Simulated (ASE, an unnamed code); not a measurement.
**Molecular dynamics of CdTe(111) slab, H on both faces (54 atoms)**

Wanted: a short trajectory of CdTe(111) slab, H on both faces (54 atoms) with its pair distributions.

Main program and level: unnamed code; Kohn-Sham DFT, PBE, PAW (set soft_2, large core), plane waves.

## (1) Set-up

The cell holds 54 atoms: 18 Cd, 18 Te and 18 H. Cell: a = 13.748 Å, b = 13.748 Å, c = 20.037 Å, α = 90.0°, β = 90.0°, γ = 120.0°. It derives from CdTe (zinc-blende). Zinc-blende CdTe (a = 6.481 Å), (111) slab of 4 atomic planes, 3 x 3 surface cells, H on the broken bonds of both faces, 12 Å of vacuum; displaced by a Gaussian of 0.02 Å. Regions: slab, 36 atoms (18 Cd and 18 Te); hydrogen, 18 atoms (18 H). Vacuum lies along c.

What the set-up can't give: Caps of real hydrogen don't mimic the fractional bonds of a polar compound, so surface states and strained caps may belong to the model. The Brillouin zone is sampled at Γ only, in a cell whose shortest periodic width is 12 Å. Spin–orbit coupling is left out, which matters for the levels of the heavy elements.

## (2) Dynamics at 300 K

A Nosé–Hoover thermostat steers the temperature while disturbing the dynamics little. The time step is 0.5 fs, short enough for the stretching of bonds to hydrogen.

File input.yaml:

```yaml
crystal:
  lattice:
    - [13.74828, 0.0, 0.0]
    - [-6.87414, 11.90636, 0.0]
    - [0.0, 0.0, 20.03726]
  atoms:
    - { symbol: Cd, position: [0.45, 0.88977, 0.4304] }
    - { symbol: Te, position: [0.99908, 0.66606, 0.3829] }
    - { symbol: Cd, position: [0.21809, 0.77678, 0.6158] }
    - { symbol: Te, position: [0.44286, 0.88798, 0.56992] }
    - { symbol: Cd, position: [0.44251, 0.55593, 0.43029] }
    - { symbol: Te, position: [0.99706, 0.33004, 0.38116] }
    - { symbol: Cd, position: [0.22414, 0.44528, 0.61666] }
    - { symbol: Te, position: [0.44366, 0.55518, 0.56831] }
    - { symbol: Cd, position: [0.78017, 0.89069, 0.42716] }
    - { symbol: Te, position: [0.33612, 0.66907, 0.38339] }
    - { symbol: Cd, position: [0.55657, 0.7801, 0.6162] }
    - { symbol: Te, position: [0.77659, 0.88664, 0.56942] }
    - { symbol: Cd, position: [0.44307, 0.221, 0.42901] }
    - { symbol: Te, position: [0.00232, 0.00144, 0.38241] }
    - { symbol: Cd, position: [0.22385, 0.11075, 0.61461] }
    - { symbol: Te, position: [0.44543, 0.22159, 0.56746] }
    - { symbol: Cd, position: [0.77701, 0.55427, 0.42836] }
    - { symbol: Te, position: [0.33152, 0.33189, 0.38243] }
    - { symbol: Cd, position: [0.55587, 0.44384, 0.61523] }
    - { symbol: Te, position: [0.77999, 0.55837, 0.56917] }
    - { symbol: Cd, position: [0.11208, 0.8898, 0.42884] }
    - { symbol: Te, position: [0.66435, 0.66399, 0.38186] }
    - { symbol: Cd, position: [0.88944, 0.77881, 0.61485] }
    - { symbol: Te, position: [0.11082, 0.89007, 0.56954] }
    - { symbol: Cd, position: [0.77782, 0.21998, 0.43071] }
    - { symbol: Te, position: [0.33346, 0.99771, 0.38341] }
    - { symbol: Cd, position: [0.55606, 0.1126, 0.61613] }
    - { symbol: Te, position: [0.77798, 0.22418, 0.57014] }
    - { symbol: Cd, position: [0.113, 0.55521, 0.42938] }
    - { symbol: Te, position: [0.66568, 0.33378, 0.38299] }
    - { symbol: Cd, position: [0.88798, 0.44339, 0.615] }
    - { symbol: Te, position: [0.10841, 0.55352, 0.5688] }
    - { symbol: Cd, position: [0.11015, 0.22071, 0.42997] }
    - { symbol: Te, position: [0.66598, 0.00011, 0.38348] }
    - { symbol: Cd, position: [0.88951, 0.11135, 0.61492] }
    - { symbol: Te, position: [0.10847, 0.22075, 0.56973] }
    - { symbol: H, position: [0.99909, 0.66703, 0.29911] }
    - { symbol: H, position: [0.21916, 0.77746, 0.70018] }
    - { symbol: H, position: [0.99786, 0.33075, 0.29916] }
    - { symbol: H, position: [0.22203, 0.44406, 0.70074] }
    - { symbol: H, position: [0.33297, 0.66664, 0.29858] }
    - { symbol: H, position: [0.55712, 0.77709, 0.70172] }
    - { symbol: H, position: [0.99746, 0.99894, 0.29862] }
    - { symbol: H, position: [0.22528, 0.11302, 0.70138] }
    - { symbol: H, position: [0.33369, 0.33428, 0.30014] }
    - { symbol: H, position: [0.55351, 0.44394, 0.70015] }
    - { symbol: H, position: [0.66544, 0.66568, 0.30161] }
    - { symbol: H, position: [0.88878, 0.77774, 0.69988] }
    - { symbol: H, position: [0.33417, 0.00161, 0.30089] }
    - { symbol: H, position: [0.55707, 0.113, 0.70102] }
    - { symbol: H, position: [0.66321, 0.33158, 0.29737] }
    - { symbol: H, position: [0.88778, 0.44587, 0.70008] }
    - { symbol: H, position: [0.6668, 0.99932, 0.29896] }
    - { symbol: H, position: [0.89033, 0.11115, 0.70017] }
kpoints:
  mp_grid: { grid: [1, 1, 1] }
hamiltonian:
  xc: pbe
  pseudopotentials: { kind: paw, core: large }
scf:
  occupations: { method: gaussian, width: 0.025 }
output:
  forces: true
md:
  timestep: 0.5
  n_steps: 104
  ensemble: nvt_nose_hoover
  temperature: 300
  initial_velocities: maxwell_boltzmann
  seed: 3968
```

Run with:

```console
$ dft run input.yaml --threads 8 --pin off --max-ram 15872MiB --backend cpu --events-out ev --progress --plain --runs-dir out
```

Numbers of over 12 decimals in the logs are rounded to 6 here.

What it wrote:

```text
Warning: md: disabling space-group detection — thermal motion breaks the input geometry's symmetry, so no spatial operation reduces the k-mesh or symmetrises the density; time reversal is kept, so that k and −k are solved as one point where they differ and the mesh holds both, and exact exchange and, on two spinor components, a DFT+U term hold to it where the run has them: [...]
Engine: dft, aarch64-unknown-linux-gnu
Pseudopotentials: kind: paw
Pseudopotential: Cd, paw, valence charge 20, recommended cutoff 420 eV (normal), Cd.paw
Pseudopotential: Te, paw, valence charge 6, recommended cutoff 420 eV (normal), Te.paw#standard-large-core
Pseudopotential: H, paw, valence charge 1, recommended cutoff 420 eV (normal), H.paw
[... 5 lines on functional and potentials left out ...]
Crystal: 54 atoms, lattice volume = 3279.939 Å³
Basis set: ecut = 420 eV, 64075 PW (Γ), exchange–correlation on 192×192×270 points (8 copies of the dense FFT grid, shifted against one another)
Bands: 297, of which v1, the nominal top of the filled ones, is band 243 counted from 1 (242 counted from 0)
Symmetry: 1 space group operations
k-points: 1
[... 7 lines on functional and potentials left out ...]
Initial density: superposition of atomic densities (neutral atoms: chi_scale 0, normalization atom)
Initial wavefunctions: pseudopotential atomic-orbital guess
Functional: x = pbe(κ = 0.804, μ = 0.219515), c = pbe(β = 0.066725)
SCF iter   1: F=—  HF=-237885.154402 eV  |F-HF|=—  |Δ(HF+E_count)|=         —  Δρ=2.61e-2  dr2=4.96e1  ethr=3.10e-3  ⟨swp⟩=8.0  Hψ=1304  notcnv=0  defer=19
preconditioner: auto → Resta (q_TF=auto, 1.985 Å⁻¹)  ε∞=2.5  [insulator: Δε(μ)=2.131 eV  Ē_g=9.940 eV  σ=0.025 eV  W_gap=1.00  n_scr=438 (ndim 8)  ℏωp=12.0 eV  f_vac=0.548  D(μ)=0.00/eV (n_scr^D=0)  ε∞_Penn≈2.5  vacuum switching on, ρ_ref=7.2e-3 e/Å³]
SCF iter   2: F=—  HF=-237872.807029 eV  |F-HF|=—  |Δ(HF+E_count)|=    1.23e1  Δρ=1.00e-2  dr2=4.14e0  ethr=3.10e-3  ⟨swp⟩=3.0  Hψ=511  notcnv=0  defer=46
SCF iter   3: F=—  HF=-237871.975277 eV  |F-HF|=—  |Δ(HF+E_count)|=   8.32e-1  Δρ=4.65e-3  dr2=9.84e-1  ethr=8.52e-4  ⟨swp⟩=3.0  Hψ=377  notcnv=0  defer=46
SCF iter   4: F=—  HF=-237871.867971 eV  |F-HF|=—  |Δ(HF+E_count)|=   1.07e-1  Δρ=1.56e-3  dr2=3.55e-1  ethr=2.02e-4  ⟨swp⟩=5.0  Hψ=337  notcnv=0  defer=46
SCF iter   5: F=—  HF=-237871.828507 eV  |F-HF|=—  |Δ(HF+E_count)|=   3.95e-2  Δρ=6.06e-4  dr2=2.26e-2  ethr=7.30e-5  ⟨swp⟩=4.0  Hψ=375  notcnv=0  defer=46
SCF iter   6: F=—  HF=-237871.828089 eV  |F-HF|=—  |Δ(HF+E_count)|=   4.18e-4  Δρ=1.98e-4  dr2=2.64e-3  ethr=4.65e-6  ⟨swp⟩=2.0  Hψ=400  notcnv=0  defer=46
SCF iter   7: F=—  HF=-237871.828732 eV  |F-HF|=—  |Δ(HF+E_count)|=   6.43e-4  Δρ=6.21e-5  dr2=1.37e-4  ethr=5.43e-7  ⟨swp⟩=2.0  Hψ=422  notcnv=0  defer=46
SCF iter   8: F=—  HF=-237871.829206 eV  |F-HF|=—  |Δ(HF+E_count)|=   4.73e-4  Δρ=1.74e-5  dr2=3.39e-5  ethr=2.83e-8  ⟨swp⟩=3.0  Hψ=424  notcnv=0  defer=46
SCF iter   9: F=—  HF=-237871.828541 eV  |F-HF|=—  |Δ(HF+E_count)|=   6.65e-4  Δρ=6.61e-6  dr2=1.43e-6  ethr=6.97e-9  ⟨swp⟩=2.0  Hψ=468  notcnv=0  defer=46
SCF iter  10: F=—  HF=-237871.828542 eV  |F-HF|=—  |Δ(HF+E_count)|=   6.61e-7  Δρ=1.87e-6  dr2=1.53e-7  ethr=2.95e-10  ⟨swp⟩=2.0  Hψ=482  notcnv=0  defer=46
SCF iter  11: F=-237871.828542 eV  HF=-237871.828542 eV  |F-HF|=1.39e-8  |Δ(HF+E_count)|=   1.25e-7  Δρ=6.85e-7  dr2=2.29e-8  ethr=1.11e-11  ⟨swp⟩=5.0  Hψ=975  notcnv=0
SCF 1 converged in 11 iterations: F = -237871.828542 eV  dr2 = 2.29e-8
  greatest PAW one-centre occupation: 1.000 electrons in one spin orbital (limit 2), on the Cd atom at site 22 (counted from 0), in its partial waves of l = 0
md step     0: t =     0.00 fs  T =   300.0 K  F+E_penalty+E_count = -237871.82854192 eV  E_kin = 2.055234 eV  conserved = -237869.77330793 eV  (11 SCF iters)
[... from here on, the SCF cycles and remarks between the steps are left out ...]
md step     1: t =     0.50 fs  T =   294.3 K  F+E_penalty+E_count = -237871.78920237 eV  E_kin = 2.016308 eV  conserved = -237869.77289496 eV  (7 SCF iters)
md step     2: t =     1.00 fs  T =   288.5 K  F+E_penalty+E_count = -237871.74911559 eV  E_kin = 1.976658 eV  conserved = -237869.77246003 eV  (7 SCF iters)
md step     3: t =     1.50 fs  T =   283.6 K  F+E_penalty+E_count = -237871.71516364 eV  E_kin = 1.943067 eV  conserved = -237869.77210507 eV  (7 SCF iters)
md step     4: t =     2.00 fs  T =   280.4 K  F+E_penalty+E_count = -237871.69292329 eV  E_kin = 1.921024 eV  conserved = -237869.77191801 eV  (7 SCF iters)
md step     5: t =     2.50 fs  T =   279.3 K  F+E_penalty+E_count = -237871.68532289 eV  E_kin = 1.913418 eV  conserved = -237869.77194090 eV  (3 SCF iters)
md step     6: t =     3.00 fs  T =   280.2 K  F+E_penalty+E_count = -237871.69199050 eV  E_kin = 1.919893 eV  conserved = -237869.77215701 eV  (3 SCF iters)
md step     7: t =     3.50 fs  T =   282.8 K  F+E_penalty+E_count = -237871.70951264 eV  E_kin = 1.937103 eV  conserved = -237869.77249911 eV  (3 SCF iters)
md step     8: t =     4.00 fs  T =   286.1 K  F+E_penalty+E_count = -237871.73246598 eV  E_kin = 1.959716 eV  conserved = -237869.77287527 eV  (2 SCF iters)
md step     9: t =     4.50 fs  T =   289.3 K  F+E_penalty+E_count = -237871.75481794 eV  E_kin = 1.981783 eV  conserved = -237869.77320134 eV  (3 SCF iters)
md step    10: t =     5.00 fs  T =   291.6 K  F+E_penalty+E_count = -237871.77123395 eV  E_kin = 1.998024 eV  conserved = -237869.77342136 eV  (7 SCF iters)
md step    11: t =     5.50 fs  T =   292.6 K  F+E_penalty+E_count = -237871.77796418 eV  E_kin = 2.004709 eV  conserved = -237869.77351420 eV  (3 SCF iters)
md step    12: t =     6.00 fs  T =   291.9 K  F+E_penalty+E_count = -237871.77320273 eV  E_kin = 2.000023 eV  conserved = -237869.77348925 eV  (3 SCF iters)
md step    13: t =     6.50 fs  T =   289.6 K  F+E_penalty+E_count = -237871.75699319 eV  E_kin = 1.983982 eV  conserved = -237869.77337407 eV  (3 SCF iters)
md step    14: t =     7.00 fs  T =   285.8 K  F+E_penalty+E_count = -237871.73084983 eV  E_kin = 1.958067 eV  conserved = -237869.77320188 eV  (3 SCF iters)
md step    15: t =     7.50 fs  T =   281.0 K  F+E_penalty+E_count = -237871.69726957 eV  E_kin = 1.924745 eV  conserved = -237869.77300294 eV  (2 SCF iters)
md step    16: t =     8.00 fs  T =   275.4 K  F+E_penalty+E_count = -237871.65926561 eV  E_kin = 1.887010 eV  conserved = -237869.77279922 eV  (3 SCF iters)
md step    17: t =     8.50 fs  T =   269.8 K  F+E_penalty+E_count = -237871.61999255 eV  E_kin = 1.848001 eV  conserved = -237869.77260641 eV  (2 SCF iters)
md step    18: t =     9.00 fs  T =   264.3 K  F+E_penalty+E_count = -237871.58247968 eV  E_kin = 1.810737 eV  conserved = -237869.77243566 eV  (3 SCF iters)
md step    19: t =     9.50 fs  T =   259.5 K  F+E_penalty+E_count = -237871.54945113 eV  E_kin = 1.777939 eV  conserved = -237869.77229375 eV  (2 SCF iters)
md step    20: t =    10.00 fs  T =   255.7 K  F+E_penalty+E_count = -237871.52319509 eV  E_kin = 1.751888 eV  conserved = -237869.77218744 eV  (7 SCF iters)
md step    21: t =    10.50 fs  T =   253.2 K  F+E_penalty+E_count = -237871.50544510 eV  E_kin = 1.734312 eV  conserved = -237869.77212345 eV  (3 SCF iters)
md step    22: t =    11.00 fs  T =   252.0 K  F+E_penalty+E_count = -237871.49725150 eV  E_kin = 1.726255 eV  conserved = -237869.77211013 eV  (3 SCF iters)
md step    23: t =    11.50 fs  T =   252.2 K  F+E_penalty+E_count = -237871.49884699 eV  E_kin = 1.727941 eV  conserved = -237869.77215541 eV  (3 SCF iters)
[...]
md step    97: t =    48.50 fs  T =   345.2 K  F+E_penalty+E_count = -237872.09176597 eV  E_kin = 2.364844 eV  conserved = -237869.77315485 eV  (3 SCF iters)
md step    98: t =    49.00 fs  T =   350.1 K  F+E_penalty+E_count = -237872.12507853 eV  E_kin = 2.398670 eV  conserved = -237869.77344430 eV  (2 SCF iters)
md step    99: t =    49.50 fs  T =   353.5 K  F+E_penalty+E_count = -237872.14759929 eV  E_kin = 2.421752 eV  conserved = -237869.77367825 eV  (3 SCF iters)
md step   100: t =    50.00 fs  T =   354.8 K  F+E_penalty+E_count = -237872.15591626 eV  E_kin = 2.430709 eV  conserved = -237869.77381770 eV  (7 SCF iters)
md step   101: t =    50.50 fs  T =   353.8 K  F+E_penalty+E_count = -237872.14816590 eV  E_kin = 2.423709 eV  conserved = -237869.77382726 eV  (3 SCF iters)
md step   102: t =    51.00 fs  T =   350.5 K  F+E_penalty+E_count = -237872.12456894 eV  E_kin = 2.400993 eV  conserved = -237869.77368237 eV  (3 SCF iters)
md step   103: t =    51.50 fs  T =   345.2 K  F+E_penalty+E_count = -237872.08776525 eV  E_kin = 2.365197 eV  conserved = -237869.77338384 eV  (3 SCF iters)
md step   104: t =    52.00 fs  T =   338.8 K  F+E_penalty+E_count = -237872.04275815 eV  E_kin = 2.321285 eV  conserved = -237869.77296881 eV  (7 SCF iters)
SCF converged after 7 iterations
Free energy (F): -237872.042758 eV
Harris-Foulkes:  -237872.042758 eV  (|F-HF|=2.91e-11)
Internal energy: -237872.042758 eV  (E = F + TS)
E sigma→0 (E₀):  -237872.042758 eV
Fermi energy:    -0.190221 eV
--- Per-component energies (eV) ---
  E_band       = -13053.634202
  E_kinetic    = 10525.643242
  E_local      = -259130.858250  (includes V_loc(G=0)·N_el)
  E_nonlocal   = 1311.500592
  E_hartree    = 124819.524355
  E_xc         = -9693.876776
  E_vxc        = -5659.381668  (∫ρ·V_xc dr)
  E_paw        = -153379.185410  (= ΣΔE_a)
  E_vpaw       = -9739.575472  (= ΣTr[D̂ρ^β])
  E_aug_tail   = -0.019656  (compensation charges beyond the density's cutoff)
  E_ewald      = 47675.229144
  E_smearing   = -0.000000  (= −TS)
  E_closure    = 0.000000  (closes the sum)
  Σ components = -237872.042758   (vs F -237872.042758, Δ=0.00e0)
--- Forces (eV/Å), atoms counted from 1 ---
  atom   1  Cd    -0.32472116    -0.16068981    -1.12221740
  atom   2  Te     0.25215715    -0.00886522     0.06390991
  atom   3  Cd     0.66604998    -0.55517855     0.71576036
  atom   4  Te    -0.34840989    -0.30575561     1.30903768
  atom   5  Cd    -0.05896075     0.06538379    -0.04763172
  atom   6  Te     0.94030739     0.16974939     0.64252349
  atom   7  Cd     0.00823607     0.15212596     0.86517249
  atom   8  Te    -0.01371792    -0.41668770     0.35189868
  atom   9  Cd     0.21730040    -0.19345466    -0.49098292
  atom  10  Te    -0.10041154     0.18423693    -0.59578621
  atom  11  Cd    -0.21349635     0.03230004     0.60451895
  atom  12  Te     0.39315636    -0.08614005     0.35271221
  atom  13  Cd     0.38977155    -0.65769832    -0.07732811
  atom  14  Te     0.10527647     0.04387136     0.06753652
[...]
atom  53  H      0.11633393    -0.03695174     0.03085962
  atom  54  H      0.02233119    -0.08550281    -0.00419412
  max |Σ_I F_I| component: 1.38e-5 eV/Å
--- MD trajectory: 104 steps, t = 0.0 → 52.0 fs ---
  final state: T = 338.8 K   F+E_penalty+E_count = -237872.04275815 eV   E_kin = 2.321285 eV
  conserved energy: peak-to-peak 2.347e-3 eV (4.346e-5 eV/atom) over 52.0 fs
```

Run time: 12 min. Hardware: 8 threads of Arm Neoverse V1, shared host; peak memory 3.4 GiB; 1.5 h of CPU time.

The program notes that potentials were chosen by core size and it switched symmetry off.

Rows from the run:

```tsv
time (fs)	T (K)	potential (meV/atom)	conserved (meV/atom)
0.0	300	0.0	0.00
3.5	283	2.2	0.01
7.0	286	1.8	0.00
10.5	253	6.0	0.02
14.0	267	4.3	0.00
17.5	249	6.5	0.01
21.0	247	6.8	0.01
24.5	261	5.1	0.00
27.5	241	7.8	0.03
31.0	280	2.9	0.01
34.5	294	1.2	0.00
38.0	299	0.6	0.02
41.5	339	-4.4	0.00
45.0	318	-1.5	0.02
48.5	345	-4.9	0.00
52.0	339	-4.0	0.01
```

Mean square displacement from the first frame to the last: Cd 0.019 Å², Te 0.014 Å², H 0.048 Å².

Mean square displacement against time lag:

```tsv
time lag (fs)	Cd (Å²)	H (Å²)	Te (Å²)
0.5	2.4e-6	1.1e-4	2.7e-6
1.5	2.1e-5	9.6e-4	2.4e-5
2.5	5.9e-5	0.00260	6.6e-5
3.5	1.1e-4	0.00491	1.3e-4
4.5	1.9e-4	0.00774	2.0e-4
5.5	2.8e-4	0.0110	3.0e-4
6.5	3.9e-4	0.0144	4.0e-4
7.5	5.1e-4	0.0179	5.2e-4
9.0	7.3e-4	0.0231	7.2e-4
10.0	8.9e-4	0.0263	8.6e-4
11.0	0.00107	0.0294	0.00101
12.0	0.00127	0.0323	0.00117
13.0	0.00148	0.0351	0.00135
14.0	0.00170	0.0379	0.00153
15.0	0.00194	0.0406	0.00173
16.0	0.00219	0.0434	0.00195
17.5	0.00260	0.0479	0.00229
18.5	0.00288	0.0511	0.00254
19.5	0.00318	0.0544	0.00279
20.5	0.00350	0.0578	0.00305
21.5	0.00382	0.0611	0.00332
22.5	0.00416	0.0642	0.00359
23.5	0.00451	0.0670	0.00387
24.5	0.00488	0.0693	0.00414
26.0	0.00545	0.0718	0.00456
```

The drift taken off is the plain mean over atoms, not the centre of mass, so with hydrogen in the cell the heavy atoms' values at short lags are too large.

Over the second half of 52 fs the temperature averages 306 K, rising from about 258 to 341 K (means over the first and last quarter of that half). The conserved energy stays within 0.043 meV/atom, peak to peak. From first frame to last H has the largest mean square displacement, 0.048 Å² at the end; the farthest move is 0.33 Å. The run spans 0.05 ps, too short for its means to be equilibrium values.

## (3) Local order late in the run

The g(r) is a mean over the second half; what follows it is taken at the last frame.

Mean of 15 frames; normalised to the volume that the atoms fill. g(r), total and by pair (bins of 0.2 Å):

```tsv
r (Å)	total	Cd-Cd	Cd-H	Cd-Te	H-H	H-Te	Te-Te
1.50	0.05	0.00	0.00	0.00	0.00	0.22	0.00
1.70	2.76	0.00	6.20	0.00	0.00	6.21	0.00
1.90	0.04	0.00	0.04	0.00	0.00	0.12	0.00
2.10	0.00	0.00	0.00	0.00	0.00	0.00	0.00
2.30	0.00	0.00	0.00	0.00	0.00	0.00	0.00
2.50	0.05	0.00	0.00	0.23	0.00	0.00	0.00
2.70	1.61	0.00	0.00	7.28	0.00	0.00	0.00
2.90	1.90	0.00	0.00	8.55	0.00	0.00	0.00
3.10	0.10	0.00	0.00	0.44	0.00	0.00	0.00
3.30	0.01	0.00	0.00	0.00	0.00	0.06	0.00
3.50	0.24	0.00	0.41	0.00	0.11	0.62	0.00
3.70	0.78	0.00	2.15	0.00	0.04	1.35	0.00
3.90	0.57	0.00	1.21	0.00	0.05	1.35	0.00
4.10	0.17	0.00	0.11	0.00	0.43	0.44	0.00
4.30	0.41	0.38	0.27	0.00	2.16	0.06	0.54
4.50	2.78	10.27	0.42	0.00	3.24	0.21	10.18
4.70	2.04	5.32	1.19	0.00	2.93	1.26	5.25
4.90	0.98	0.05	1.48	0.00	1.21	2.27	0.08
5.10	0.55	0.00	1.00	0.47	0.31	0.84	0.00
5.30	1.57	0.00	0.28	6.55	0.16	0.17	0.00
5.50	0.65	0.00	0.13	2.70	0.04	0.09	0.00
5.70	0.18	0.00	0.43	0.01	0.00	0.35	0.00
5.90	0.58	0.00	1.40	0.00	0.00	1.21	0.00
6.10	0.51	0.00	1.11	0.00	0.00	1.19	0.00
6.30	0.24	0.55	0.19	0.00	0.00	0.24	0.76
6.50	0.44	2.07	0.00	0.00	0.00	0.04	1.80
6.70	0.08	0.06	0.13	0.00	0.00	0.16	0.11
6.90	0.54	0.00	0.82	0.89	0.00	0.70	0.00
```

Bonds by pair of elements; cutoffs follow the first minimum of g(r), held within bounds set by covalent radii, and pairs that aren't listed don't count as bonded:

```tsv
pair A-B	cutoff (Å)	bonds	mean length (Å)	spread (Å)	shortest (Å)	B about A	A about B
Cd-H	2.17	9	1.73	0.022	1.71	0.5	0.5
Cd-Te	3.43	63	2.82	0.119	2.53	3.5	3.5
H-Te	2.16	9	1.66	0.037	1.60	0.5	0.5
```

How many atoms have how many bonded neighbours:

```tsv
element	mean	1	4
Cd	4	0	18
H	1	18	0
Te	4	0	18
```

Bond angles, per cent of each kind in bins of 5°:

```tsv
angle (°)	Cd-Te-Cd	Te-Cd-Te	Cd-Te-H	H-Cd-Te
95–100	0.0	1.2	0.0	0.0
100–105	14.8	18.5	0.0	14.8
105–110	46.9	50.6	37.0	29.6
110–115	32.1	24.7	40.7	22.2
115–120	6.2	4.9	22.2	22.2
120–125	0.0	0.0	0.0	3.7
125–130	0.0	0.0	0.0	7.4
```

Bond angles (no mean is given where the spread exceeds 20°):

```tsv
angle	count	mean (°)	spread (°)
Cd-Te-Cd	81	109	3.9
Te-Cd-Te	81	108	3.7
Cd-Te-H	27	112	4
H-Cd-Te	27	112	6.3
```

For some of the pairs, g(r) has its first main peak near 4.57 Å (Cd-Cd), 1.73 Å (Cd-H), 2.82 Å (Cd-Te), 4.53 Å (H-H), 1.69 Å (H-Te) and 4.57 Å (Te-Te). Counting bonds as in the table, all Cd atoms have 4, all H atoms have 1 and all Te atoms have 4 bonded neighbours. The Cd-Te-Cd angle averages 109° with a spread of 4°.

(Continued in part 2 of 2.)

[Logs are printed without paths, hosts, clocks, repeated set-up lines and the standing remarks that a program may print on its own settings, such as how far it seeks lower states.]

[Hosts, paths, dates, database ids (printed as entryN), source tags and the programs' standing remarks are cut or masked in the printed files.]
